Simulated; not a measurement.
# Slab bands of Ag(111)-(√3×√3)R30°-Tl surface alloy

Aim: the slab bands of Ag(111)-(√3×√3)R30°-Tl surface alloy, with their weight on the outer layers.

Main program and level: unnamed code; plane-wave DFT, PBE, built-in PAW, in the first sound run; inputs show where later runs differ.

## (1) The starting structure

The cell holds 15 atoms: 14 Ag and 1 Tl. Cell: a = 5.009 Å, b = 5.009 Å, c = 28.045 Å, α = 90.0°, β = 90.0°, γ = 60.0°. Vacuum lies along c.

As a file:

```cif
data_structure
_symmetry_space_group_name_H-M 'P 1'
_symmetry_Int_Tables_number 1
_cell_length_a 5.0092
_cell_length_b 5.0092
_cell_length_c 28.0455
_cell_angle_alpha 90.000
_cell_angle_beta 90.000
_cell_angle_gamma 60.000
_cell_volume 609.44
loop_
_atom_site_label
_atom_site_type_symbol
_atom_site_fract_x
_atom_site_fract_y
_atom_site_fract_z
_atom_site_occupancy
Ag1 Ag 0.00000 0.33333 0.32091 1
Ag2 Ag 0.33333 0.66667 0.32091 1
Ag3 Ag 0.66667 0.00000 0.32091 1
Ag4 Ag 0.00000 0.00000 0.40511 1
Ag5 Ag 0.33333 0.33333 0.40511 1
Ag6 Ag 0.66667 0.66667 0.40511 1
Ag7 Ag 0.00000 0.66667 0.48930 1
Ag8 Ag 0.33333 0.00000 0.48930 1
Ag9 Ag 0.66667 0.33333 0.48930 1
Ag10 Ag 0.00000 0.33333 0.57350 1
Ag11 Ag 0.33333 0.66667 0.57350 1
Ag12 Ag 0.66667 0.00000 0.57350 1
Ag13 Ag 0.00000 0.00000 0.65770 1
Ag14 Ag 0.33333 0.33333 0.65770 1
Tl15 Tl 0.66667 0.66667 0.67909 1
```

## (2) Relaxation

The structure is relaxed first, because levels and dipoles at a surface follow the positions of the outer atoms.

Input file input.yaml:

```yaml
crystal:
  lattice:
    - [5.009206524, 0.0, 0.0]
    - [2.504603262, 4.3381001026, 0.0]
    - [0.0, 0.0, 28.0454504039]
  atoms:
    - { symbol: Ag, position: [0.0, 0.33333333, 0.3209076649] }
    - { symbol: Ag, position: [0.33333333, 0.66666667, 0.3209076649] }
    - { symbol: Ag, position: [0.66666667, 0.0, 0.3209076649] }
    - { symbol: Ag, position: [0.0, 0.0, 0.4051053714] }
    - { symbol: Ag, position: [0.33333333, 0.33333333, 0.4051053714] }
    - { symbol: Ag, position: [0.66666667, 0.66666667, 0.4051053714] }
    - { symbol: Ag, position: [0.0, 0.66666667, 0.4893030778] }
    - { symbol: Ag, position: [0.33333333, 0.0, 0.4893030778] }
    - { symbol: Ag, position: [0.66666667, 0.33333333, 0.4893030778] }
    - { symbol: Ag, position: [0.0, 0.33333333, 0.5735007843] }
    - { symbol: Ag, position: [0.33333333, 0.66666667, 0.5735007843] }
    - { symbol: Ag, position: [0.66666667, 0.0, 0.5735007843] }
    - { symbol: Ag, position: [0.0, 0.0, 0.6576984908] }
    - { symbol: Ag, position: [0.33333333, 0.33333333, 0.6576984908] }
    - { symbol: Tl, position: [0.66666667, 0.66666667, 0.6790923351] }
kpoints:
  mp_grid: { grid: [12, 12, 1] }
hamiltonian:
  xc: pbe
scf:
  occupations: { method: fermi_dirac, width: 0.1 }
  convergence: { dr2_threshold: 1.0e-08 }
efield:
  axis: 3
  dipole_correction: true
  ramp_position: 0.97
  ramp_width: 0.06
relax:
  f_tol: 0.01
  max_steps: 60
  constraints: [{ sites: [0, 1, 2, 3, 4, 5] }]
output:
  write_potential: true
  write_density: true
  volumetric_format: npy
```

The run is started by

```sh
$ dft run input.yaml --threads 4 --pin off --max-ram 12288MiB --backend cpu --events-out ev --progress --plain --runs-dir out
```

Numbers of over 12 decimals in the logs are rounded to 6 here.

The log of the run:

```text
Engine: dft, aarch64-unknown-linux-gnu
Pseudopotentials: kind: paw
Pseudopotential: Ag, paw, valence charge 19, recommended cutoff 420 eV (normal), Ag.paw
Pseudopotential: Tl, paw, valence charge 13, recommended cutoff 420 eV (normal), Tl.paw
Functional definition: PBE
  parameter kappa = 0.804
  parameter beta = 0.066725
  exchange = pbe_x(kappa = kappa, mu = beta*pi^2/3)
  correlation = pbe_c(beta = beta)
Crystal: 15 atoms, lattice volume = 609.440 Å³
Basis set: ecut = 420 eV, 12003 PW (Γ), exchange–correlation on 72×72×384 points (8 copies of the dense FFT grid, shifted against one another)
Bands: 168, of which v1, the nominal top of the filled ones, is band 140 counted from 1 (139 counted from 0)
Symmetry: 6 space group operations
Space group: P31m (ITA 157), of the structure as read, at distance tolerance 8.5e-5 Å
k-points: 19 of 144 (time reversal used)
Non-local potential: Ag, projectors of the file, l = 0: 3, l = 1: 2, l = 2: 2, l = 3: 1
Non-local potential: Tl, projectors of the file, l = 0: 2, l = 1: 2, l = 2: 2, l = 3: 1
PAW form: soft (Blöchl's): semilocal exchange-correlation on the pseudo side does not see the compensation charge
PAW one-centre angular grid: Ag, 590 points (default); XC on 64 Gauss nodes
PAW one-centre angular grid: Tl, 590 points (default); XC on 64 Gauss nodes
Initial density: superposition of atomic densities (neutral atoms: chi_scale 0, normalization atom), corrected by the library's trained network
Initial wavefunctions: pseudopotential atomic-orbital guess
Functional: x = pbe(κ = 0.804, μ = 0.219515), c = pbe(β = 0.066725)
SCF iter   1: F=—  HF=-117710.078576 eV  |F-HF|=—  |Δ(HF+E_count)|=         —  Δρ=9.03e-4  dr2=5.63e-2  ethr=1.77e-3  p=0.053 e·Å  D=1.58e-2 V/Å  ΔV_dip=-0.44 eV  dr2_dipole=3.67e-2  V_vac-E_F(+/−)=3.97/4.41 eV  ⟨swp⟩=6.6  Hψ=12427  notcnv=0  defer=213
efield: sawtooth ramp at fractional position 0.9700 (set: `efield.ramp_position`, or a place that a band, a saddle search or an elastic batch's reference lends), width 0.0600; the density the first Hamiltonian is built on has a dipole p = 0.053 e·Å; the dipole correction subtracts the counter field D = 1.58e-2 V/Å, which shifts the + side's vacuum level by -0.44 eV against the − side's; the planar-averaged density in the ramp window peaks in size at 1.6e-5 e/Å³
preconditioner: auto → LDOS  [metal: Δε(μ)=0.074 eV  Ē_g=9.656 eV  σ=0.100 eV  W_gap=0.18  n_scr=122 (ndim 8)  ℏωp=19.4 eV  f_vac=0.535  D(μ)=4.62/eV (n_scr^D=10)  β→1.0]
SCF iter   2: F=—  HF=-117710.097667 eV  |F-HF|=—  |Δ(HF+E_count)|=   1.91e-2  Δρ=7.35e-4  dr2=4.42e-3  ethr=2.02e-5  p=0.051 e·Å  D=1.52e-2 V/Å  ΔV_dip=-0.43 eV  dr2_dipole=3.48e-4  V_vac-E_F(+/−)=4.02/4.45 eV  ⟨swp⟩=2.1  Hψ=6537  notcnv=0  defer=273
SCF iter   3: F=—  HF=-117710.097466 eV  |F-HF|=—  |Δ(HF+E_count)|=   2.01e-4  Δρ=6.57e-4  dr2=2.50e-3  ethr=1.58e-6  p=0.051 e·Å  D=1.52e-2 V/Å  ΔV_dip=-0.43 eV  dr2_dipole=1.06e-4  V_vac-E_F(+/−)=4.02/4.45 eV  ⟨swp⟩=2.2  Hψ=5671  notcnv=0  defer=273
SCF iter   4: F=—  HF=-117710.096773 eV  |F-HF|=—  |Δ(HF+E_count)|=   6.92e-4  Δρ=6.33e-5  dr2=3.14e-5  ethr=8.97e-7  p=0.050 e·Å  D=1.50e-2 V/Å  ΔV_dip=-0.42 eV  dr2_dipole=7.42e-6  V_vac-E_F(+/−)=4.03/4.45 eV  ⟨swp⟩=2.0  Hψ=5268  notcnv=0  defer=273
SCF iter   5: F=—  HF=-117710.096790 eV  |F-HF|=—  |Δ(HF+E_count)|=   1.64e-5  Δρ=2.67e-5  dr2=4.24e-6  ethr=1.13e-8  p=0.050 e·Å  D=1.49e-2 V/Å  ΔV_dip=-0.42 eV  dr2_dipole=6.16e-8  V_vac-E_F(+/−)=4.03/4.45 eV  ⟨swp⟩=3.0  Hψ=5910  notcnv=0  defer=273
SCF iter   6: F=—  HF=-117710.096985 eV  |F-HF|=—  |Δ(HF+E_count)|=   1.95e-4  Δρ=6.68e-6  dr2=4.98e-7  ethr=1.52e-9  p=0.050 e·Å  D=1.48e-2 V/Å  ΔV_dip=-0.41 eV  dr2_dipole=6.95e-8  V_vac-E_F(+/−)=4.03/4.44 eV  ⟨swp⟩=2.2  Hψ=4956  notcnv=0  defer=273
SCF iter   7: F=—  HF=-117710.096985 eV  |F-HF|=—  |Δ(HF+E_count)|=   4.69e-7  Δρ=2.77e-6  dr2=1.11e-7  ethr=1.79e-10  p=0.050 e·Å  D=1.47e-2 V/Å  ΔV_dip=-0.41 eV  dr2_dipole=1.31e-8  V_vac-E_F(+/−)=4.03/4.44 eV  ⟨swp⟩=2.5  Hψ=4513  notcnv=0  defer=273
SCF iter   8: F=—  HF=-117710.096985 eV  |F-HF|=—  |Δ(HF+E_count)|=   2.78e-8  Δρ=1.04e-6  dr2=1.17e-8  ethr=3.97e-11  p=0.050 e·Å  D=1.47e-2 V/Å  ΔV_dip=-0.41 eV  dr2_dipole=4.49e-11  V_vac-E_F(+/−)=4.03/4.44 eV  ⟨swp⟩=2.1  Hψ=4480  notcnv=0  defer=273
SCF iter   9: F=-117710.096985 eV  HF=-117710.096985 eV  |F-HF|=6.94e-9  |Δ(HF+E_count)|=   9.58e-9  Δρ=3.31e-7  dr2=9.71e-10  ethr=3.58e-12  p=0.050 e·Å  D=1.47e-2 V/Å  ΔV_dip=-0.41 eV  dr2_dipole=3.73e-11  V_vac-E_F(+/−)=4.03/4.44 eV  ⟨swp⟩=8.1  Hψ=18564  notcnv=0
SCF 1 converged in 9 iterations: F = -117710.096985 eV  dr2 = 9.71e-10
  greatest PAW one-centre occupation: 1.000 electrons in one spin orbital (limit 2), on the Ag atom at site 8 (counted from 0), in its partial waves of l = 0
relax step   1: F+E_penalty+E_count = -117710.09698542 eV  Δ(F+E_penalty+E_count) = +0.000e0 eV  max|allowed force component| = 1.829e-1 eV/Å  Δτ_max = 0.0000 Å  (9 SCF iters, accepted)
Initial density: handed on by an earlier stage of this run
Initial wavefunctions: those handed on with the density
iter 1 solved again at ethr=2.40e-5 eV; its pass at ethr=3.10e-3 eV (dr2=6.70e-2 eV) is discarded
SCF iter   1: F=—  HF=-117710.157988 eV  |F-HF|=—  |Δ(HF+E_count)|=         —  Δρ=3.38e-3  dr2=6.12e-2  ethr=2.40e-5  p=0.050 e·Å  D=1.47e-2 V/Å  ΔV_dip=-0.41 eV  dr2_dipole=7.09e-5  V_vac-E_F(+/−)=4.04/4.45 eV  ⟨swp⟩=2.0  Hψ=12738  notcnv=0  defer=278
efield: sawtooth ramp at fractional position 0.9700 (set: `efield.ramp_position`, or a place that a band, a saddle search or an elastic batch's reference lends), width 0.0600; the density the first Hamiltonian is built on has a dipole p = 0.050 e·Å; the dipole correction subtracts the counter field D = 1.47e-2 V/Å, which shifts the + side's vacuum level by -0.41 eV against the − side's; the planar-averaged density in the ramp window peaks in size at 6.0e-7 e/Å³
preconditioner: auto → LDOS  [metal: Δε(μ)=0.026 eV  Ē_g=9.591 eV  σ=0.100 eV  W_gap=0.07  n_scr=122 (ndim 8)  ℏωp=19.4 eV  f_vac=0.529  D(μ)=4.79/eV (n_scr^D=10)  β→1.0]
SCF iter   2: F=—  HF=-117710.154179 eV  |F-HF|=—  |Δ(HF+E_count)|=   3.81e-3  Δρ=2.53e-3  dr2=8.12e-2  ethr=2.19e-5  p=0.058 e·Å  D=1.72e-2 V/Å  ΔV_dip=-0.48 eV  dr2_dipole=1.57e-2  V_vac-E_F(+/−)=3.97/4.45 eV  ⟨swp⟩=2.0  Hψ=5442  notcnv=0  defer=278
[...]
SCF 3 converged in 8 iterations: F = -117710.144530 eV  dr2 = 2.37e-9
relax step   3: F+E_penalty+E_count = -117710.14452979 eV  Δ(F+E_penalty+E_count) = -5.419e-3 eV  max|allowed force component| = 3.555e-2 eV/Å  Δτ_max = 0.0845 Å  (8 SCF iters, accepted)
SCF iter   1: F=—  HF=-117710.145804 eV  |F-HF|=—  |Δ(HF+E_count)|=         —  Δρ=4.93e-4  dr2=3.26e-3  ethr=7.00e-6  p=0.061 e·Å  D=1.81e-2 V/Å  ΔV_dip=-0.51 eV  dr2_dipole=1.58e-3  V_vac-E_F(+/−)=3.95/4.46 eV  ⟨swp⟩=4.7  Hψ=8017  notcnv=0  defer=306
efield: sawtooth ramp at fractional position 0.9700 (set: `efield.ramp_position`, or a place that a band, a saddle search or an elastic batch's reference lends), width 0.0600; the density the first Hamiltonian is built on has a dipole p = 0.061 e·Å; the dipole correction subtracts the counter field D = 1.81e-2 V/Å, which shifts the + side's vacuum level by -0.51 eV against the − side's; the planar-averaged density in the ramp window peaks in size at 6.9e-7 e/Å³
preconditioner: auto → LDOS  [metal: Δε(μ)=0.006 eV  Ē_g=9.559 eV  σ=0.100 eV  W_gap=0.01  n_scr=122 (ndim 8)  ℏωp=19.4 eV  f_vac=0.526  D(μ)=4.86/eV (n_scr^D=10)  β→1.0]
SCF iter   2: F=—  HF=-117710.145780 eV  |F-HF|=—  |Δ(HF+E_count)|=   2.41e-5  Δρ=2.91e-4  dr2=8.81e-4  ethr=1.17e-6  p=0.065 e·Å  D=1.94e-2 V/Å  ΔV_dip=-0.54 eV  dr2_dipole=9.39e-7  V_vac-E_F(+/−)=3.92/4.46 eV  ⟨swp⟩=2.3  Hψ=5602  notcnv=0  defer=297
SCF iter   3: F=—  HF=-117710.145625 eV  |F-HF|=—  |Δ(HF+E_count)|=   1.55e-4  Δρ=1.22e-4  dr2=1.43e-4  ethr=3.16e-7  p=0.066 e·Å  D=1.96e-2 V/Å  ΔV_dip=-0.55 eV  dr2_dipole=6.98e-6  V_vac-E_F(+/−)=3.91/4.46 eV  ⟨swp⟩=2.1  Hψ=5233  notcnv=0  defer=297
SCF iter   4: F=—  HF=-117710.145595 eV  |F-HF|=—  |Δ(HF+E_count)|=   3.02e-5  Δρ=2.42e-5  dr2=4.77e-6  ethr=5.11e-8  p=0.066 e·Å  D=1.96e-2 V/Å  ΔV_dip=-0.55 eV  dr2_dipole=7.61e-7  V_vac-E_F(+/−)=3.91/4.46 eV  ⟨swp⟩=2.1  Hψ=4834  notcnv=0  defer=297
SCF iter   5: F=—  HF=-117710.145743 eV  |F-HF|=—  |Δ(HF+E_count)|=   1.48e-4  Δρ=1.23e-5  dr2=1.13e-6  ethr=1.71e-9  p=0.066 e·Å  D=1.96e-2 V/Å  ΔV_dip=-0.55 eV  dr2_dipole=6.08e-8  V_vac-E_F(+/−)=3.91/4.46 eV  ⟨swp⟩=2.9  Hψ=5643  notcnv=0  defer=297
SCF iter   6: F=—  HF=-117710.145743 eV  |F-HF|=—  |Δ(HF+E_count)|=   5.35e-7  Δρ=4.57e-6  dr2=1.80e-7  ethr=4.05e-10  p=0.066 e·Å  D=1.96e-2 V/Å  ΔV_dip=-0.55 eV  dr2_dipole=3.11e-9  V_vac-E_F(+/−)=3.91/4.46 eV  ⟨swp⟩=2.0  Hψ=4496  notcnv=0  defer=297
SCF iter   7: F=—  HF=-117710.145743 eV  |F-HF|=—  |Δ(HF+E_count)|=   1.55e-7  Δρ=1.19e-6  dr2=1.01e-8  ethr=6.46e-11  p=0.066 e·Å  D=1.97e-2 V/Å  ΔV_dip=-0.55 eV  dr2_dipole=5.78e-11  V_vac-E_F(+/−)=3.91/4.46 eV  ⟨swp⟩=2.0  Hψ=4556  notcnv=0  defer=297
SCF iter   8: F=-117710.145743 eV  HF=-117710.145743 eV  |F-HF|=4.95e-10  |Δ(HF+E_count)|=   2.61e-8  Δρ=4.91e-7  dr2=2.56e-9  ethr=3.58e-12  p=0.066 e·Å  D=1.97e-2 V/Å  ΔV_dip=-0.55 eV  dr2_dipole=2.40e-10  V_vac-E_F(+/−)=3.91/4.46 eV  ⟨swp⟩=8.7  Hψ=18649  notcnv=0
SCF 4 converged in 8 iterations: F = -117710.145743 eV  dr2 = 2.56e-9
relax step   4: F+E_penalty+E_count = -117710.14574343 eV  Δ(F+E_penalty+E_count) = -1.214e-3 eV  max|allowed force component| = 8.326e-3 eV/Å  Δτ_max = 0.0592 Å  (8 SCF iters, accepted)
NSCF: frozen V_eff on 19 k-points
the band table was solved once a step of the walk had ended and its energy, with any forces and stress, was formed, with the checks that follow a solve (14947 applications of the Hamiltonian). They found nothing against the state; the energy, forces and stress were not computed again (output.eigenvalues in the input reference)
WARN: The output density's exchange-correlation potential varies sharply where the density is thin. Do not read a vacuum level from v_tot or v_xc, or from such a field of the output density. On a cell that repeats whose density bears no net charge and no dipole along the vacuum's axis use v_es (v_loc + v_h of the components); under efield.dipole_correction with no amplitude use v_es + v_field, which holds any externa [...]
SCF converged after 8 iterations
Free energy (F): -117710.145743 eV
Harris-Foulkes:  -117710.145743 eV  (|F-HF|=4.95e-10)
Internal energy: -117709.987144 eV  (E = F + TS)
E sigma→0 (E₀):  -117710.066443 eV
Entropy (-TS):   -0.158600 eV (-10.573 meV/atom)
Fermi energy:    4.954512 eV
Dipole field:    D = 0.019640 V/Å  (p = 0.066146 e·Å, saw-weighted, corrected)
Work function:   Φ+ = 3.9101 eV   Φ− = 4.4609 eV
Levels:          The Fermi level and band energies are counted from a zero that moves with the ramp; work functions are not
--- Per-component energies (eV) ---
  E_band       = -6616.961886
  E_kinetic    = 7715.339852
  E_local      = -536386.618744  (includes V_loc(G=0)·N_el)
  E_nonlocal   = 1438.327934
  E_hartree    = 265039.581736
  E_xc         = -2815.359303
  E_vxc        = -3425.748170  (∫ρ·V_xc dr)
  E_paw        = -64795.208855  (= ΣΔE_a)
  E_vpaw       = -6039.133475  (= ΣTr[D̂ρ^β])
  E_aug_tail   = 0.004593  (compensation charges beyond the density's cutoff)
  E_efield     = 0.000650  (sawtooth field / dipole correction)
  E_vefield    = 1.688243  (∫n·V_field dr)
  E_ewald      = 212093.944993
  E_smearing   = -0.158600  (= −TS)
  E_closure    = -0.000000  (closes the sum)
  Σ components = -117710.145743   (vs F -117710.145743, Δ=0.00e0)
--- Forces (eV/Å), atoms counted from 1 ---
  atom   1  Ag     0.00259485    -0.00449440    -0.15241207
  atom   2  Ag    -0.00518969     0.00000000    -0.15241207
  atom   3  Ag     0.00259485     0.00449440    -0.15241207
  atom   4  Ag     0.00000000    -0.00000000     0.14872863
  atom   5  Ag     0.00000000     0.00000000     0.14872863
  atom   6  Ag     0.00000000    -0.00000000     0.15433601
  atom   7  Ag    -0.00057050    -0.00000000     0.00057745
  atom   8  Ag     0.00028525    -0.00049407     0.00057745
  atom   9  Ag     0.00028525     0.00049407     0.00057745
  atom  10  Ag     0.00033940    -0.00058786     0.00199349
  atom  11  Ag    -0.00067881     0.00000000     0.00199349
  atom  12  Ag     0.00033940     0.00058786     0.00199349
  atom  13  Ag    -0.00000000    -0.00000000     0.00301979
  atom  14  Ag    -0.00000000     0.00000000     0.00301979
  atom  15  Tl    -0.00000000     0.00000000    -0.00832631
  max |Σ_I F_I| component: 1.68e-5 eV/Å
--- Band table (eV; the first three rows and the last of 19) ---
  k-point 0: bands = [... 136 lower, 4.7185, 6.8174, 7.6402, 7.9315, 7.9315, 8.2149, 8.2149, 8.3260, ... 24 higher]
  k-point 1: bands = [... 136 lower, 4.8435, 6.3586, 7.0745, 7.3233, 7.3988, 7.6408, 7.7104, 7.9260, ... 24 higher]
  k-point 2: bands = [... 136 lower, 5.1102, 5.4369, 5.8778, 6.5840, 6.6570, 6.8995, 7.1046, 7.4785, ... 24 higher]
  k-point 18: bands = [... 136 lower, 2.2692, 2.8279, 3.3044, 3.3044, 4.4685, 4.8573, 4.8573, 6.2032, ... 24 higher]
--- Relaxed structure (4 steps of the walk, 4 accepted, 0 SCFs on fresh bases) ---
  F+E_penalty+E_count = -117710.14574343 eV   max|allowed force component| = 8.326e-3 eV/Å
  atoms:
    - { symbol: Ag, position: [1.6666666935449825e-9, 0.333333, 0.320908] }
    - { symbol: Ag, position: [0.333333, 0.666667, 0.320908] }
    - { symbol: Ag, position: [0.666667, 1.6666666738076838e-9, 0.320908] }
    - { symbol: Ag, position: [0.0, 0.0, 0.4051053714] }
    - { symbol: Ag, position: [0.333333, 0.333333, 0.4051053714] }
    - { symbol: Ag, position: [0.666667, 0.666667, 0.4051053714] }
    - { symbol: Ag, position: [0.000157542, 0.666667, 0.491033] }
    - { symbol: Ag, position: [0.333176, 0.000157542, 0.491033] }
    - { symbol: Ag, position: [0.666667, 0.333176, 0.491033] }
    - { symbol: Ag, position: [-0.00124344, 0.334577, 0.577291] }
    - { symbol: Ag, position: [0.334577, 0.666667, 0.577291] }
    - { symbol: Ag, position: [0.666667, -0.00124344, 0.577291] }
    - { symbol: Ag, position: [5.775349705708971e-19, -1.155069941141781e-18, 0.662526] }
    - { symbol: Ag, position: [0.333333, 0.333333, 0.662526] }
    - { symbol: Tl, position: [0.666667, 0.666667, 0.691084] }
```

Elapsed: 3.4 min, on 4 threads of Arm Neoverse V2, shared host; peak memory 2.8 GiB.

The steps of the relaxation:

| step | energy less that of the first step (eV) | largest force component (eV/Å) |
| --- | --- | --- |
| 1 | 0.0000 | 0.1829 |
| 2 | -0.0421 | 0.0922 |
| 3 | -0.0475 | 0.0356 |
| 4 | -0.0488 | 0.0083 |

The run keeps the 6 symmetry operations that it works with, so distortions that break them were not tested.

The atoms that moved most (Å):

| atom | dx | dy | dz | length |
| --- | --- | --- | --- | --- |
| Tl15 | 0.000 | 0.000 | 0.336 | 0.336 |
| Ag14 | 0.000 | 0.000 | 0.135 | 0.135 |
| Ag13 | 0.000 | 0.000 | 0.135 | 0.135 |
| Ag12 | -0.003 | -0.005 | 0.106 | 0.106 |
| Ag11 | 0.006 | 0.000 | 0.106 | 0.106 |
| Ag10 | -0.003 | 0.005 | 0.106 | 0.106 |
| Ag9 | 0.000 | -0.001 | 0.049 | 0.049 |
| Ag7 | 0.001 | 0.000 | 0.049 | 0.049 |

This step gave:

- energy at zero smearing: -117710.0664 eV
- work function, upper face: 3.910 eV
- work function, lower face: 4.461 eV
- dipole along the normal: 0.06615 e·Å
- step between the vacuum levels: -0.5508 eV

The relaxation took 4 steps and lowered the energy by 0.049 eV; the largest force on the free atoms ends at 0.0083 eV/Å.

The work function of the upper face is 3.91 eV.

(Continued in part 2 of 3.)

[Logs are printed without paths, hosts, clocks, repeated set-up lines and the standing remarks that a program may print on its own settings, such as how far it seeks lower states.]

[Hosts, paths, dates, database ids (printed as entryN), source tags and the programs' standing remarks are cut or masked in the printed files.]

[Maps of the electrostatic potential energy from the program leave out the sawtooth potential of an applied field or a dipole correction, so their vacuum need not be flat; planar profiles and work functions include it.]
